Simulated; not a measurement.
# One crystal, many levels of theory: GeH/GeH/GeH (chair multilayer)

Which level of theory is worth its cost for the gap of GeH/GeH/GeH (chair multilayer)?

Method: density functionals, hybrids and G0W0, plane waves, PAW.

## Step 1: Starting point

The cell holds 12 atoms: 6 Ge and 6 H. Its edges and angles: a = 4.048 Å, b = 4.048 Å, c = 50.200 Å, α = 90.0°, β = 90.0°, γ = 120.0°. Regions: layer 1 (GeH), 4 atoms (2 Ge and 2 H); layer 2 (GeH), 4 atoms (2 Ge and 2 H); layer 3 (GeH), 4 atoms (2 Ge and 2 H). Vacuum lies along c.

The structure was relaxed with PBE-D3(BJ). At the settings of the band run the largest force is still 0.05 eV/Å. The runs that relaxed it are not among those shown. The Coulomb interaction is cut off across the vacuum.

## Step 2: PBE on the 6×6×1 mesh

Levels along a band path, at the cheap level, show where the edges lie and whether the meshes to come will hold them.

This step: DFT, PBE, plane waves, PAW; PAW set soft_1.

Contents of input.yaml:

```yaml
crystal:
  lattice:
    - [4.0482442439, 0.0, 0.0]
    - [-2.024122122, 3.505882356, 0.0]
    - [0.0, 0.0, 50.2]
  atoms:
    - { symbol: Ge, position: [0.3333333333, 0.6666666667, 0.4112319098] }
    - { symbol: Ge, position: [0.6666666667, 0.3333333333, 0.3966065444] }
    - { symbol: H, position: [0.3333333333, 0.6666666667, 0.4420384565] }
    - { symbol: H, position: [0.6666666667, 0.3333333333, 0.3657228856] }
    - { symbol: Ge, position: [0.3333333333, 0.6666666667, 0.5072581093] }
    - { symbol: Ge, position: [0.6666666667, 0.3333333333, 0.4927418907] }
    - { symbol: H, position: [0.3333333333, 0.6666666667, 0.5380707984] }
    - { symbol: H, position: [0.6666666667, 0.3333333333, 0.4619292016] }
    - { symbol: Ge, position: [0.3333333333, 0.6666666667, 0.6033934556] }
    - { symbol: Ge, position: [0.6666666667, 0.3333333333, 0.5887680902] }
    - { symbol: H, position: [0.3333333333, 0.6666666667, 0.6342771144] }
    - { symbol: H, position: [0.6666666667, 0.3333333333, 0.5579615435] }
  periodic: [true, true, false]
kpoints:
  mp_grid: { grid: [6, 6, 1] }
  band_path:
    path:
      - [0, 0, 0]
      - [0.5, 0, 0]
      - [0.3333333333333, 0.3333333333333, 0]
      - [0, 0, 0]
    npoints: 10
hamiltonian:
  xc: pbe
  pseudopotentials: { kind: paw, paw: { folder: soft_1 } }
scf:
  occupations: { method: fermi_dirac, width: 0.02 }
  n_extra_bands: 8
output:
  eigenvalues: true
  forces: true
  stress: true
  write_density: true
  write_potential: true
  elf: true
  volumetric_format: npy
```

Launch:

```sh
$ dft run input.yaml --threads 4 --pin off --max-ram 17510MiB --backend cpu --events-out ev --progress --plain --runs-dir out
```

Numbers of over 12 decimals in the logs are rounded to 6 here.

Output:

```text
scf.n_extra_bands = 8 over 45 filled bands (N_el = 90.0): the run solves 53 bands
Engine: dft, x86_64-unknown-linux-gnu
Pseudopotentials: kind: paw
Pseudopotential: Ge, paw, valence charge 14, recommended cutoff 420 eV (normal), soft_1/Ge.paw
Pseudopotential: H, paw, valence charge 1, recommended cutoff 420 eV (normal), soft_1/H.paw
Functional definition: PBE
  parameter kappa = 0.804
  parameter beta = 0.066725
  exchange = pbe_x(kappa = kappa, mu = beta*pi^2/3)
  correlation = pbe_c(beta = beta)
Crystal: 12 atoms, lattice volume = 712.472 Å³
Basis set: ecut = 420 eV, 13979 PW (Γ), exchange–correlation on 60×60×720 points (8 copies of the dense FFT grid, shifted against one another)
Bands: 53, of which v1, the nominal top of the filled ones, is band 45 counted from 1 (44 counted from 0)
Symmetry: 12 space group operations
Space group: P-3m1 (ITA 164), of the structure as read, at distance tolerance 8.9e-5 Å
k-points: 7 of 36
Non-local potential: Ge, projectors of the file, l = 0: 2, l = 1: 2, l = 2: 3, l = 3: 1
Non-local potential: H, projectors of the file, l = 0: 2, l = 1: 1
PAW form: soft (Blöchl's): semilocal exchange-correlation on the pseudo side does not see the compensation charge
PAW one-centre angular grid: Ge, 590 points (default); XC on 64 Gauss nodes
PAW one-centre angular grid: H, 110 points (default); XC on 64 Gauss nodes
Initial density: superposition of atomic densities (neutral atoms: chi_scale 0, normalization atom)
Initial wavefunctions: pseudopotential atomic-orbital guess
Functional: x = pbe(κ = 0.804, μ = 0.219515), c = pbe(β = 0.066725)
SCF iter   1: F=—  HF=-25865.183680 eV  |F-HF|=—  |Δ(HF+E_count)|=         —  Δρ=3.00e-2  dr2=5.23e0  ethr=3.10e-3  ⟨swp⟩=10.3  Hψ=1676  notcnv=0
preconditioner: auto → Resta (q_TF=auto, 1.933 Å⁻¹)  ε∞=1.7  [insulator: Δε(μ)=0.903 eV  Ē_g=8.968 eV  σ=0.020 eV  W_gap=1.00  n_scr=96 (ndim 8)  ℏωp=7.6 eV  f_vac=0.692  D(μ)=0.00/eV (n_scr^D=0)  ε∞_Penn≈1.7  vacuum switching on, ρ_ref=5.8e-3 e/Å³]
SCF iter   2: F=—  HF=-25864.066038 eV  |F-HF|=—  |Δ(HF+E_count)|=    1.12e0  Δρ=1.33e-2  dr2=1.11e0  ethr=3.10e-3  ⟨swp⟩=3.0  Hψ=568  notcnv=0  defer=13
SCF iter   3: F=—  HF=-25863.827848 eV  |F-HF|=—  |Δ(HF+E_count)|=   2.38e-1  Δρ=1.67e-3  dr2=5.24e-2  ethr=1.23e-3  ⟨swp⟩=3.9  Hψ=646  notcnv=0  defer=15
SCF iter   4: F=—  HF=-25863.826169 eV  |F-HF|=—  |Δ(HF+E_count)|=   1.68e-3  Δρ=9.68e-4  dr2=3.28e-2  ethr=5.82e-5  ⟨swp⟩=6.3  Hψ=920  notcnv=0  defer=15
SCF iter   5: F=—  HF=-25863.822382 eV  |F-HF|=—  |Δ(HF+E_count)|=   3.79e-3  Δρ=3.71e-4  dr2=2.89e-3  ethr=3.65e-5  ⟨swp⟩=4.0  Hψ=502  notcnv=0  defer=15
SCF iter   6: F=—  HF=-25863.822667 eV  |F-HF|=—  |Δ(HF+E_count)|=   2.85e-4  Δρ=1.04e-4  dr2=2.15e-4  ethr=3.21e-6  ⟨swp⟩=3.9  Hψ=806  notcnv=0  defer=15
SCF iter   7: F=—  HF=-25863.822688 eV  |F-HF|=—  |Δ(HF+E_count)|=   2.06e-5  Δρ=2.64e-5  dr2=5.35e-6  ethr=2.39e-7  ⟨swp⟩=2.3  Hψ=677  notcnv=0  defer=15
SCF iter   8: F=—  HF=-25863.822727 eV  |F-HF|=—  |Δ(HF+E_count)|=   3.89e-5  Δρ=5.50e-6  dr2=2.43e-7  ethr=5.94e-9  ⟨swp⟩=3.1  Hψ=748  notcnv=0  defer=15
SCF iter   9: F=-25863.822727 eV  HF=-25863.822727 eV  |F-HF|=2.18e-8  |Δ(HF+E_count)|=   2.69e-7  Δρ=1.55e-6  dr2=1.51e-8  ethr=1.11e-10  ⟨swp⟩=25.1  Hψ=3558  notcnv=0
SCF 1 converged in 9 iterations: F = -25863.822727 eV  dr2 = 1.51e-8
[...]
NSCF: frozen V_eff on 31 k-points
WARN: The output density's exchange-correlation potential varies sharply where the density is thin. Do not read a vacuum level from v_tot or v_xc, or from such a field of the output density. On a cell that repeats whose density bears no net charge and no dipole along the vacuum's axis use v_es (v_loc + v_h of the components); under efield.dipole_correction with no amplitude use v_es + v_field, which holds any externa [...]
SCF converged after 9 iterations
Free energy (F): -25863.822727 eV
Harris-Foulkes:  -25863.822727 eV  (|F-HF|=2.18e-8)
Internal energy: -25863.822727 eV  (E = F + TS)
E sigma→0 (E₀):  -25863.822727 eV
Fermi energy:    -4.427072 eV
--- Per-component energies (eV) ---
  E_band       = -2020.742831
  E_kinetic    = 633.311082
  E_local      = -425670.843387  (includes V_loc(G=0)·N_el)
  E_nonlocal   = 1314.858777
  E_hartree    = 211960.347860
  E_xc         = -479.736468
  E_vxc        = -454.882253  (∫ρ·V_xc dr)
  E_paw        = -12089.413560  (= ΣΔE_a)
  E_vpaw       = -1763.875156  (= ΣTr[D̂ρ^β])
  E_aug_tail   = -0.005493  (compensation charges beyond the density's cutoff)
  E_ewald      = 198467.658462
  E_smearing   = -0.000000  (= −TS)
  E_closure    = -0.000000  (closes the sum)
  Σ components = -25863.822727   (vs F -25863.822727, Δ=0.00e0)
--- Forces (eV/Å), atoms counted from 1 ---
  atom   1  Ge     0.00000000     0.00000000    -0.05280503
  atom   2  Ge    -0.00000000    -0.00000000    -0.05295092
  atom   3  H     -0.00000000     0.00000000    -0.00906537
  atom   4  H      0.00000000     0.00000000    -0.01410620
  atom   5  Ge     0.00000000     0.00000000    -0.00981313
  atom   6  Ge    -0.00000000    -0.00000000     0.00981313
  atom   7  H      0.00000000    -0.00000000    -0.00724043
  atom   8  H      0.00000000     0.00000000     0.00724043
  atom   9  Ge     0.00000000     0.00000000     0.05295092
  atom  10  Ge    -0.00000000    -0.00000000     0.05280503
  atom  11  H     -0.00000000    -0.00000000     0.01410620
  atom  12  H      0.00000000     0.00000000     0.00906537
  max |Σ_I F_I| component: 8.89e-18 eV/Å
--- 2D stress c σ (N/m, compression-positive) ---
        1.662452       0.000000       0.000000
        0.000000       1.662452       0.000000
        0.000000       0.000000       0.000000
  P = ½ c Tr σ = 1.6625 N/m
--- Band table (eV; the first three rows and the last of 7) ---
  k-point 0: bands = [... 41 lower, -4.9178, -4.9178, -4.8878, -4.8878, -3.9845, -3.7263, -3.6268, -0.9534, ... 4 higher]
  k-point 1: bands = [... 41 lower, -6.5037, -5.4921, -5.4355, -5.4017, -2.5695, -2.4790, -2.3627, -1.0398 (-1.0398°), ... 4 higher]
  k-point 2: bands = [... 41 lower, -7.2602, -6.2127, -6.1528, -6.1162, -3.0231, -2.8011, -2.6493, -1.2328, ... 4 higher]
  k-point 6: bands = [... 41 lower, -8.0063, -8.0063, -7.6049, -7.6049, -1.3107, -1.1356, -1.1356, -0.6680, ... 4 higher]
  ° read free of the cell's end (the report's vacuum.weakly_bound_levels)
```

Run time: 4.8 s. Hardware: 4 threads of AMD EPYC 9R45, shared host; peak memory 1.6 GiB.

This step gave:

| Property | Result |
| --- | --- |
| filled bands | 45 |
| gap | 0.9033 eV |
| valence top at | Γ |
| conduction bottom at | Γ |
| least direct gap | 0.9033 eV |
| cell height | 50.20 Å |
| thickness between outer atoms | 13.48 Å |
| ionisation potential (top face) | 4.888 eV |
| electron affinity (top face) | 3.985 eV |

The gap is direct, at Γ.

## Step 3: PBE+SOC on the 6×6×1 mesh

The many-body steps leave out spin-orbit coupling, so its effect is taken from a two-component run, with twice the bands.

This step: DFT, PBE with spin-orbit coupling, plane waves, PAW; PAW set soft_1.

input.yaml, as its differences from that of step 2:

```diff
@@ -22,14 +22,13 @@
   band_path:
-    path:
-      - [0, 0, 0]
-      - [0.5, 0, 0]
-      - [0.3333333333333, 0.3333333333333, 0]
-      - [0, 0, 0]
-    npoints: 10
+    path: [[0.0, 0.0, 0.0], [0.5, 0.0, 0.0], [0.3333333333, 0.3333333333, 0.0]]
+    npoints: 1
 hamiltonian:
   xc: pbe
-  pseudopotentials: { kind: paw, paw: { folder: soft_1 } }
+  pseudopotentials: { kind: paw_fr, paw: { folder: soft_1 } }
 scf:
   occupations: { method: fermi_dirac, width: 0.02 }
-  n_extra_bands: 8
+  n_extra_bands: 16
+magnetization:
+  noncollinear: true
+  spin_orbit: true
 output:
@@ -38,5 +37 @@
   stress: true
-  write_density: true
-  write_potential: true
-  elf: true
-  volumetric_format: npy
```

Output:

```text
[...]
non-collinear run that drives no moment, with spin-orbit: no starting moment large enough to seed its density (crystal.atoms[].spin), no starting occupations that ask for one, no magnetisation constraint and no magnetic field, so the semilocal B_xc is pinned to zero
Crystal: 12 atoms, lattice volume = 712.472 Å³
Basis set: ecut = 420 eV, 13979 PW (Γ), exchange–correlation on 60×60×720 points (8 copies of the dense FFT grid, shifted against one another)
Bands: 106, of which v1, the nominal top of the filled ones, is band 90 counted from 1 (89 counted from 0)
Symmetry: 12 space group operations + 12 with time reversal
[...]
k-points: 7 of 36
Projection manifold: j_resolved (fully-relativistic pseudo-atomic orbitals)
[...]
atom  10  Ge    -0.00000000    -0.00000000     0.05238313
  atom  11  H     -0.00000000    -0.00000000     0.01231886
  atom  12  H      0.00000000     0.00000000     0.01084023
  max |Σ_I F_I| component: 1.80e-17 eV/Å
--- 2D stress c σ (N/m, compression-positive) ---
        1.643522       0.000000       0.000000
        0.000000       1.643522       0.000000
        0.000000       0.000000       0.000000
  P = ½ c Tr σ = 1.6435 N/m
--- Band table (eV; the first three rows and the last of 7) ---
  k-point 0: bands = [... 86 lower, -4.8231, -4.8231, -4.7923, -4.7923, -3.9827, -3.9827, -3.7251, -3.7251, ... 12 higher]
  k-point 1: bands = [... 86 lower, -5.4333, -5.4333, -5.3995, -5.3995, -2.5698, -2.5698, -2.4791, -2.4791, ... 12 higher]
  k-point 2: bands = [... 86 lower, -6.1510, -6.1510, -6.1147, -6.1147, -3.0221, -3.0221, -2.8001, -2.8001, ... 12 higher]
  k-point 6: bands = [... 86 lower, -7.6172, -7.6172, -7.5894, -7.5894, -1.3098, -1.3098, -1.1443, -1.1443, ... 12 higher]
  ° read free of the cell's end (the report's vacuum.weakly_bound_levels)
[key lines of the parts left out:]
SCF converged after 9 iterations
Magnetization: |M| = 0.0000 μB,  M = (+0.0000, +0.0000, +0.0000) μB
Free energy (F): -25864.417010 eV
Fermi energy:    -4.385444 eV
```

It took 20 s on 4 threads; peak memory 4.3 GiB.

This step gave:

```
gap                             : 0.8096 eV
valence top at                  : Γ
conduction bottom at            : Γ
least direct gap                : 0.8096 eV
cell height                     : 50.20 Å
thickness between outer atoms   : 13.48 Å
ionisation potential (top face) : 4.792 eV
electron affinity (top face)    : 3.983 eV
```

The gap stands −0.09 eV against PBE.

## Step 4: HSE06 on the 3×3×1 mesh

HSE06 mixes in a quarter of exact exchange at short range. Exchange couples all pairs of k points, which makes a full band path dear, so levels are read on the mesh and at chosen points.

This step: DFT, HSE06, plane waves, PAW; PAW set soft_1.

input.yaml, as its differences from that of step 3:

```diff
@@ -20,3 +20,3 @@
 kpoints:
-  mp_grid: { grid: [6, 6, 1] }
+  mp_grid: { grid: [3, 3, 1] }
   band_path:
@@ -25,13 +25,8 @@
 hamiltonian:
-  xc: pbe
-  pseudopotentials: { kind: paw_fr, paw: { folder: soft_1 } }
+  xc: hse06
+  pseudopotentials: { kind: paw, paw: { folder: soft_1 } }
 scf:
-  occupations: { method: fermi_dirac, width: 0.02 }
-  n_extra_bands: 16
-magnetization:
-  noncollinear: true
-  spin_orbit: true
+  occupations: { method: fixed }
+  n_extra_bands: 8
 output:
   eigenvalues: true
-  forces: true
-  stress: true
```

Output:

```text
[...]
davidson cushion auto → on  (no smearing: the cushion is to keep the highest requested band from converging to the state above it; pin scf.eigensolver.cushion to override)
Crystal: 12 atoms, lattice volume = 712.472 Å³
Basis set: ecut = 420 eV, 13979 PW (Γ)
Bands: 53, of which v1, the nominal top of the filled ones, is band 45 counted from 1 (44 counted from 0)
Symmetry: 12 space group operations
[...]
k-points: 3 of 9
[...]
Internal energy: -25868.414898 eV  (E = F + TS)
E sigma→0 (E₀):  -25868.414898 eV
Fermi energy:    -5.277099 eV
[...]
--- Band table (eV) ---
  k-point 0: bands = [... 41 lower, -5.3097, -5.3097, -5.2771, -5.2771, -3.4804, -3.2569, -3.2032, -0.6564, ... 4 higher]
  k-point 1: bands = [... 41 lower, -7.9093, -6.6925, -6.6294, -6.5903, -2.6309, -2.3956, -2.2272, -0.7765, ... 4 higher]
  k-point 2: bands = [... 41 lower, -8.7307, -8.6904, -8.2976, -8.2976, -0.9845, -0.6489, -0.6489, -0.3058, ... 4 higher]
  the weakly bound empty levels are not read free of the cell's end (exact_exchange)
[key lines of the parts left out:]
Free energy (F): -25868.414898 eV
```

Elapsed: 71 s, on 4 threads; peak memory 6.4 GiB; 4.4 min of CPU time.

This step gave:

- gap: 1.797 eV
- valence top at: Γ
- conduction bottom at: Γ
- least direct gap: 1.797 eV
- ionisation potential (top face): 5.277 eV
- electron affinity (top face): 3.480 eV

The gap stands +0.89 eV against PBE.

## Step 5: G0W0@PBE, 3×3×1 mesh, 571 empty bands, screening to 50 eV, PAW set soft_1 files

Now the one-shot GW correction: screening in the RPA, then the self-energy of the levels asked for. This step takes PAW set soft_1 files.

This step: G0W0 on PBE, plane waves, PAW; PAW set soft_1.

input.yaml, as its differences from that of step 4:

```diff
@@ -21,7 +21,4 @@
   mp_grid: { grid: [3, 3, 1] }
-  band_path:
-    path: [[0.0, 0.0, 0.0], [0.5, 0.0, 0.0], [0.3333333333, 0.3333333333, 0.0]]
-    npoints: 1
 hamiltonian:
-  xc: hse06
+  xc: pbe
   pseudopotentials: { kind: paw, paw: { folder: soft_1 } }
@@ -29,4 +26,8 @@
   occupations: { method: fixed }
-  n_extra_bands: 8
-output:
-  eigenvalues: true
+  convergence: { dr2_threshold: 1.0e-10 }
+gw:
+  n_empty_bands: 571
+  ecut_chi: 50.0
+  qp_bands: [v4, c4]
+  qp_kpoints: band_edges
+  screening: { model: contour_deformation }
```

Output:

```text
[...]
Crystal: 12 atoms, lattice volume = 712.472 Å³
Basis set: ecut = 420 eV, 13979 PW (Γ)
Bands: 57, of which v1, the nominal top of the filled ones, is band 45 counted from 1 (44 counted from 0)
Symmetry: 12 space group operations
[...]
k-points: 3 of 9
[...]
0    49     -0.9259    -3.2565    -2.7513    -6.1145  0.7572    -0.8186    -0.8192  root
[...]
1    46     -2.9532    -7.3722    -3.8122   -11.3677  0.7196    -2.7682    -2.7700  root
     1    47     -2.7306    -7.5326    -3.8866   -11.6395  0.7059    -2.5072    -2.5103  root
     1    48     -2.5793    -7.7766    -3.9823   -11.9920  0.7009    -2.3422    -2.3463  root
     1    49     -1.1838    -5.9199    -3.7850    -9.9098  0.7274    -0.9769    -0.9790  root
[key lines of the parts left out:]
SCF converged after 12 iterations
Free energy (F): -25862.763397 eV
Fermi energy:    -4.806569 eV
```

Run time: 35 s. Hardware: 4 threads; peak memory 4.4 GiB.

This step gave:

```
bands summed                                 : 616
plane waves in the screening matrix          : 591
G0W0 gap on the mesh                         : 1.517 eV
k of the valence top                         : 0, 0, 0
k of the conduction bottom                   : 0, 0, 0
starting gap on the mesh                     : 0.8815 eV
least direct G0W0 gap on the computed points : 1.517 eV
```

The gap on the mesh goes from 0.88 eV to 1.52 eV, a correction of +0.64 eV. Between the two edge states, bare exchange in place of the xc potential would open the gap by 6.24 eV, and correlation takes back 5.61 eV. The start differs from the 0.90 eV found before because the density comes from another mesh.

## Step 6: All levels together

Times are wall times on 4 threads of AMD EPYC 9R45, shared host, good to a factor of about two. G0W0 rows are gaps on the mesh, lowered by the amount that the mesh misses the start's edges, a rough step that assumes the same correction there, and left as they are where G0W0 moved an edge. Each GW time includes its own self-consistent start, and the row with a band path holds that path's cost.

```csv
level,mesh,"empty bands, cutoff",gap (eV),least direct gap (eV),time
PBE,6×6×1,-,0.90,0.90,4.8 s
PBE+SOC,6×6×1,-,0.81,0.81,20 s
HSE06,3×3×1,-,1.80,1.80,71 s
G0W0@PBE,3×3×1,"571, 50 eV",1.52,-,35 s
```

## Step 7: Results

- PBE: 0.90 eV
- PBE+SOC: 0.81 eV
- HSE06: 1.80 eV
- G0W0@PBE: 1.52 eV (616 bands)
- how G0W0 is read: gap on the mesh, lowered by the amount that the mesh misses the start's edges, a rough step that assumes the same correction there
- known limits: not at the basis limit; coarse mesh for a sheet; no spin-orbit coupling

What this shows: No functional comes within 0.25 eV of G0W0@PBE. Of the functionals, HSE06 lies nearest G0W0@PBE (+0.28 eV), at 2.0 times its time. Spin-orbit coupling changes the PBE gap by −0.09 eV; only rows marked SOC hold it. Bands and cutoff are finite, so the gap is not at the basis limit. The miss can reach some tenths of an eV and take either sign; the mesh is an error of its own. The mesh in the plane is coarse for a sheet; gap and any exciton binding can still move on denser ones.

[Paths, hosts, dates, memory and timing lines, banners, echoed tables and standing remarks are left out of the program output.]

[Logs are printed without paths, hosts, clocks, repeated set-up lines and the standing remarks that a program may print on its own settings, such as how far it seeks lower states.]

[Runs of the session that timed out or met a known fault of the program may be left out.]

[Cells called generated may have been cut or substituted from an entry of the Crystallography Open Database or the Materials Project.]

[Hosts, paths, dates, database ids (printed as entryN), source tags and the programs' standing remarks are cut or masked in the printed files.]
